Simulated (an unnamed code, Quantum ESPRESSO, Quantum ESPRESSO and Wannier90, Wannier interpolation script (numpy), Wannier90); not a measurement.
**1T CrI2 monolayer: intrinsic Hall effects**

Wanted: a Wannier model of 1T CrI2 monolayer with spin–orbit coupling, checked against the run, and its Hall response.

Calculated with Quantum ESPRESSO and Wannier90; PBE with U = 3.5 eV on Cr, plane waves, spinors with spin–orbit coupling; Wannier interpolation.

Report form: the programs' logs are mostly left out.

## 1. The structure

The cell holds 3 atoms: 1 Cr and 2 I. Its edges and angles: a = 3.814 Å, b = 3.814 Å, c = 16.210 Å, α = 90.0°, β = 90.0°, γ = 120.0°. own sheet built from covalent radii, 13 A of vacuum; start for a relaxation. Vacuum lies along c.

 

## 2. Coarse relaxation

The built sheet is only a guess, so atoms and in-plane cell are relaxed first, cheaply: no spin–orbit coupling and a coarse mesh. The height of the cell is held.

Contents of input.yaml:

```yaml
crystal:
  lattice:
    - [3.81416, 0.0, 0.0]
    - [-1.90708, 3.303159, 0.0]
    - [0.0, 0.0, 16.21]
  atoms:
    - { symbol: Cr, position: [0.0, 0.0, 0.5], spin: 3.0 }
    - { symbol: I, position: [0.33333333, 0.66666667, 0.5989564] }
    - { symbol: I, position: [0.66666667, 0.33333333, 0.4010436] }
magnetization:
  spin_polarized: true
kpoints:
  mp_grid: { grid: [5, 5, 1] }
scf:
  occupations: { method: fermi_dirac, width: 0.05 }
  max_iter: 100
hamiltonian:
  xc: pbe
  hubbard: { sites: [{ species: Cr, l: d, u_eff: 3.5 }] }
relax:
  adjacent_minimum: "off"
  f_tol: 0.05
  max_steps: 40
  cell: { fix: [c, alpha, beta] }
```

Launch:

```bash
> dft run input.yaml --threads 4 --pin off --max-ram 10240MiB --backend cpu --events-out ev --progress --plain --runs-dir out
```

It took 9.9 s on 4 threads of Arm Neoverse V2, shared host; peak memory 0.63 GiB; 34 s of CPU time.

Step by step:

```csv
step,energy less that of the first step (eV),largest force component (eV/Å),pressure (GPa),volume (Å³)
1,0.0000,1.2043,3.97,204.23
2,-0.3813,0.2366,0.52,218.26
3,-0.4853,0.0048,0.10,237.69
4,-0.4869,0.0082,0.02,240.62
5*,-0.4951,0.0085,0.09,240.62
6,-0.4960,0.0045,0.02,242.80
7*,-0.4961,0.0045,0.02,242.80
```

Relaxation steps marked * repeat the geometry before them on a plane-wave basis chosen anew for their cell, so energy and pressure can jump there.

The run keeps the 12 symmetry operations that it works with, so distortions that break them were not tested.

```csv
cell as run,before,after,change
a (Å),3.814,4.159,+9.0 %
b (Å),3.814,4.159,+9.0 %
```

The atoms that moved most (Å, along periodic axes as changes of fractional coordinates times the final cell, across vacuum about the mean position):

```
atom     dx     dy      dz  length
  I2  0.000  0.000   0.040   0.040
  I3  0.000  0.000  -0.040   0.040
```

The relaxed structure:

```
Cr I
1.0
     4.15879    0.00000    0.00000
    -2.07940    3.60162    0.00000
     0.00000    0.00000   16.21000
Cr I
1 2
Direct
  0.00000 0.00000 0.50000
  0.33333 0.66667 0.60144
  0.66667 0.33333 0.39856
```

## 3. Relaxation

A finer mesh and a tighter force limit finish the relaxation; a new start also renews the basis for the changed cell.

input.yaml, the sections that differ from step 2:

```yaml
crystal:
  lattice:
    - [4.1587925121, 0.0, 0.0]
    - [-2.0793962561, 3.6016199646, 0.0]
    - [0.0, 0.0, 16.21]
  atoms:
    - { symbol: Cr, position: [0.0, 0.0, 0.5], spin: 3.0 }
    - { symbol: I, position: [0.3333333333, 0.6666666667, 0.6014396084] }
    - { symbol: I, position: [0.6666666667, 0.3333333333, 0.3985603916] }
kpoints:
  mp_grid: { grid: [7, 7, 1] }
relax:
  adjacent_minimum: "off"
  f_tol: 0.01
  max_steps: 60
  cell: { fix: [c, alpha, beta] }
# magnetization, scf, hamiltonian: as in step 2
```

Run time: 6.5 s. Hardware: 4 threads; peak memory 0.68 GiB.

Little changed from the start: no atom moved by 0.005 Å and no cell edge by 0.1 %.

The relaxations use PAW potentials, the runs below norm-conserving ones.

## 4. The state with spin–orbit coupling

Without spin–orbit coupling the anomalous Hall conductivity of a collinear magnet vanishes, so the run uses two-component states. It also sets the energy scale for the windows of the Wannier step. With the coupling on, the direction of the moments lowers the symmetry and decides which components may be finite.

Starting order: parallel moments, majority spin along (0.00, 0.00, 1.00).

Contents of scf.in:

```
&control
  calculation = 'scf', prefix = 'w', outdir = './tmp', pseudo_dir = './pseudo'
/
&system
  ibrav = 0, nat = 3, ntyp = 2
  ecutwfc = 80
  occupations = 'smearing', smearing = 'fd', degauss = 0.003675
  nbnd = 39
  noncolin = .true., lspinorb = .true.
  starting_magnetization(1) = 0.321, angle1(1) = 0.0000, angle2(1) = 0.0000
/
&electrons
  conv_thr = 1e-09, mixing_beta = 0.4, mixing_mode = 'plain', electron_maxstep = 100
/
CELL_PARAMETERS angstrom
 4.16131751 0.00000000 -0.00000000
 -2.08065875 3.60380667 0.00000000
 -0.00000000 0.00000000 16.21000000
ATOMIC_SPECIES
 Cr 1.0 Cr.upf
 I 1.0 I.upf
ATOMIC_POSITIONS crystal
 Cr -0.00000000 0.00000000 0.50000000
 I 0.33333333 0.66666667 0.60159733
 I 0.66666667 0.33333333 0.39840267
K_POINTS automatic
 6 6 1 0 0 0
HUBBARD ortho-atomic
 U Cr-3d 3.5
```

Launch:

```bash
> OMP_NUM_THREADS=1 mpirun -n 4 pw.x -nk 4 -in scf.in > scf.out
```

Numbers from this step:

| Quantity | Value |
| --- | --- |
| Fermi energy | -0.5709 eV |
| magnetization | 0, 0, 4.01 μB |
| absolute magnetization | 4.58 μB |

Spin moment in the sphere by atom:

| atom | x (μB) | y (μB) | z (μB) | size |
| --- | --- | --- | --- | --- |
| Cr1 | 0.00 | 0.00 | 3.93 | 3.93 |
| I2 | 0.00 | 0.00 | -0.11 | 0.11 |
| I3 | 0.00 | 0.00 | -0.11 | 0.11 |

The run ends ferromagnetic, in the typed pattern.

## 5. Reference path

A path that lies mostly off the mesh serves as the test of the interpolation.

Contents of bands.in:

```
&control
  calculation = 'bands', prefix = 'w', outdir = './tmp', pseudo_dir = './pseudo', verbosity = 'low'
/
&system
  ibrav = 0, nat = 3, ntyp = 2
  ecutwfc = 80
  occupations = 'smearing', smearing = 'fd', degauss = 0.003675
  nbnd = 39
  noncolin = .true., lspinorb = .true.
  starting_magnetization(1) = 0.321, angle1(1) = 0.0000, angle2(1) = 0.0000
/
&electrons
  conv_thr = 1e-09, mixing_beta = 0.4, mixing_mode = 'plain', electron_maxstep = 100, diago_full_acc = .true.
/
CELL_PARAMETERS angstrom
 4.16131751 0.00000000 -0.00000000
 -2.08065875 3.60380667 0.00000000
 -0.00000000 0.00000000 16.21000000
ATOMIC_SPECIES
 Cr 1.0 Cr.upf
 I 1.0 I.upf
ATOMIC_POSITIONS crystal
 Cr -0.00000000 0.00000000 0.50000000
 I 0.33333333 0.66666667 0.60159733
 I 0.66666667 0.33333333 0.39840267
K_POINTS crystal_b
4
 0.00000000 0.00000000 0.00000000 10
 0.50000000 -0.00000000 -0.00000000 10
 0.33333333 0.33333333 0.00000000 10
 0.00000000 0.00000000 0.00000000 10
HUBBARD ortho-atomic
 U Cr-3d 3.5
```

Launch:

```bash
> OMP_NUM_THREADS=1 mpirun -n 4 pw.x -nk 4 -in bands.in > bands.out
```

## 6. Non-self-consistent run

This interface needs every point of a uniform mesh, without symmetry, and many empty states for the outer window.

Contents of nscf.in:

```
&control
  calculation = 'nscf', prefix = 'w', outdir = './tmp', pseudo_dir = './pseudo', verbosity = 'low'
/
&system
  ibrav = 0, nat = 3, ntyp = 2
  ecutwfc = 80
  occupations = 'smearing', smearing = 'fd', degauss = 0.003675
  nbnd = 102
  noncolin = .true., lspinorb = .true.
  starting_magnetization(1) = 0.321, angle1(1) = 0.0000, angle2(1) = 0.0000
  nosym = .true., noinv = .true.
/
&electrons
  conv_thr = 1e-09, mixing_beta = 0.4, mixing_mode = 'plain', electron_maxstep = 100, diago_full_acc = .true.
/
CELL_PARAMETERS angstrom
 4.16131751 0.00000000 -0.00000000
 -2.08065875 3.60380667 0.00000000
 -0.00000000 0.00000000 16.21000000
ATOMIC_SPECIES
 Cr 1.0 Cr.upf
 I 1.0 I.upf
ATOMIC_POSITIONS crystal
 Cr -0.00000000 0.00000000 0.50000000
 I 0.33333333 0.66666667 0.60159733
 I 0.66666667 0.33333333 0.39840267
K_POINTS crystal
16
 0.0000000000 0.0000000000 0.0000000000 0.06250000
 0.0000000000 0.2500000000 0.0000000000 0.06250000
 0.0000000000 0.5000000000 0.0000000000 0.06250000
 ... (the rest of the uniform mesh)
HUBBARD ortho-atomic
 U Cr-3d 3.5
```

Launch:

```bash
> OMP_NUM_THREADS=1 mpirun -n 4 pw.x -nk 4 -in nscf.in > nscf.out
```

## 7. The interface to Wannier90

Overlaps between neighbouring points give spreads and the position operator; the spin matrices serve the spin current.

Contents of pw2wan.in:

```
&inputpp
  outdir = './tmp', prefix = 'w', seedname = 'w'
  write_mmn = .true., write_amn = .true., write_spn = .true., spn_formatted = .true.
/
```

Launch:

```bash
> OMP_NUM_THREADS=1 mpirun -n 4 pw2wannier90.x -in pw2wan.in > pw2wannier90.out
```

## 8. Wannier90

The subspace is chosen for smoothness across the zone with the frozen states kept; with no localisation steps the functions are the projections of the trial orbitals on that subspace.

Contents of w.win:

```
num_wann = 28
num_bands = 94
exclude_bands = 1-8
dis_win_max = 15.84
dis_froz_max = 2.43
dis_num_iter = 40
dis_conv_tol = 1e-7
dis_mix_ratio = 0.8
num_iter = 0
conv_tol = 1e-6
conv_window = 4
num_print_cycles = 50
guiding_centres = true
spinors = true
spn_formatted = true
write_u_matrices = true
begin projections
f=-0.000000,0.000000,0.500000:s;d
f=0.333333,0.666667,0.601597:s;p
f=0.666667,0.333333,0.398403:s;p
end projections
begin unit_cell_cart
ang
 4.16131751 0.00000000 -0.00000000
 -2.08065875 3.60380667 0.00000000
 -0.00000000 0.00000000 16.21000000
end unit_cell_cart
begin atoms_frac
Cr -0.00000000 0.00000000 0.50000000
I 0.33333333 0.66666667 0.60159733
I 0.66666667 0.33333333 0.39840267
end atoms_frac
mp_grid = 4 4 1
begin kpoints
 0.0000000000 0.0000000000 0.0000000000
 0.0000000000 0.2500000000 0.0000000000
 0.0000000000 0.5000000000 0.0000000000
 ... (the rest of the uniform mesh)
end kpoints
```

Launch:

```bash
> OMP_NUM_THREADS=1 mpirun -n 4 wannier90.x w > wannier90.out
```

Wannier90's subspace iteration was stopped at its cap, which is common practice; the check of the interpolation is the first test of the model.

Numbers from this step:

```
gauge-invariant spread : 33.23 Å²
diagonal spread        : 0.02711 Å²
off-diagonal spread    : 11.52 Å²
total spread           : 44.78 Å²
```

## 9. Check of the interpolation

Before any sum the model is held against the path.

Contents of w.win:

```
(the same file with)
geninterp = true
```

Launch:

```bash
> OMP_NUM_THREADS=1 postw90.x w > geninterp.out
```

Wannier model against the run's bands. The electronic bands at the labelled points (eV, zero at the Fermi level; # counts the bands kept):

| point | #13 | #14 | #15 | #16 | #17 | #18 | #19 | #20 |
| --- | --- | --- | --- | --- | --- | --- | --- | --- |
| Γ | -1.43 | -1.09 | -1.02 | 0.14 | 0.26 | 2.95 | 4.20 | 4.22 |
| halfway | -1.84 | -1.64 | -1.56 | -0.64 | 0.22 | 3.98 | 4.40 | 4.46 |
| M | -2.30 | -2.27 | -2.10 | -0.44 | 0.38 | 2.82 | 2.97 | 4.32 |
| halfway | -2.46 | -2.19 | -2.11 | -0.66 | 0.23 | 3.69 | 3.79 | 4.32 |
| K | -2.34 | -2.20 | -2.17 | -0.77 | 0.15 | 4.34 | 4.35 | 4.45 |
| halfway | -1.97 | -1.91 | -1.50 | -0.69 | 0.13 | 4.21 | 4.32 | 4.38 |
| Γ | -1.43 | -1.09 | -1.02 | 0.14 | 0.26 | 2.95 | 4.20 | 4.22 |

The same for DFT:

```
point    #13    #14    #15    #16   #17   #18   #19   #20
    Γ  -1.43  -1.09  -1.02   0.14  0.26  2.95  3.35  3.66
    M  -2.30  -2.27  -2.10  -0.44  0.38  2.82  2.97  3.61
    K  -2.31  -2.23  -2.17  -0.80  0.12  3.63  3.81  4.01
    Γ  -1.43  -1.09  -1.02   0.14  0.26  2.95  3.35  3.66
```

Numbers from this step:

| Property | Result |
| --- | --- |
| miss along the path near the Fermi energy, r.m.s. | 0.018 eV |
| miss along the path near the Fermi energy, largest | 0.0744 eV |

## 10. Hall conductivity by postw90

postw90 sums the same curvature point by point at zero temperature, here on a coarse mesh as a check of size and sign.

Contents of w.win:

```
(the same file with)
berry = true
berry_task = ahc
berry_kmesh = 44 44 1
berry_curv_adpt_kmesh = 5
berry_curv_adpt_kmesh_thresh = 100
fermi_energy_min = -1.5709
fermi_energy_max = 0.4291
fermi_energy_step = 0.1
```

Launch:

```bash
> OMP_NUM_THREADS=1 mpirun -n 4 postw90.x w > ahc.out
```

T = 0 K, mesh [44, 44, 1]. Table of anomalous Hall conductivity, xy by shift of the Fermi energy, zero at the Fermi energy typed for the model:

```csv
shift of the Fermi energy (eV),"anomalous Hall conductivity, xy (e²/h)"
-1.000,0
-0.900,0
-0.800,0
-0.700,-0.02
-0.600,-0.088
-0.500,-0.119
-0.400,-0.163
-0.300,-0.177
-0.200,-0.178
-0.100,-0.157
0.000,-0.105
0.100,-0.029
0.200,0.245
0.300,0.023
0.400,0
0.500,0
0.600,0
0.700,0
0.800,0
0.900,0
1.000,0
```

The scan is centred on the Fermi energy typed for the model. At zero temperature and on this coarse mesh it is a rough check: at zero shift it gives -0.105 against -0.013 from the script's dense sum, whose Fermi energy is moved by +103 meV.

(Part 1 of 2 ends here.)

[Logs and program files are shortened in this print: banners, set-up blocks, solver, clock and traceback lines can be left out without a mark of their own.]

[Logs are printed without paths, hosts, clocks, repeated set-up lines and the standing remarks that a program may print on its own settings, such as how far it seeks lower states.]

[Hosts, paths, dates, database ids (printed as entryN), source tags and the programs' standing remarks are cut or masked in the printed files.]

[Where a cell is said to come from a database of computed structures, the database is the Materials Project.]

[Lattice constants of own cells that a recipe calls measured were typed without a cited source.]

[This study's Quantum ESPRESSO runs used version 7.5.]
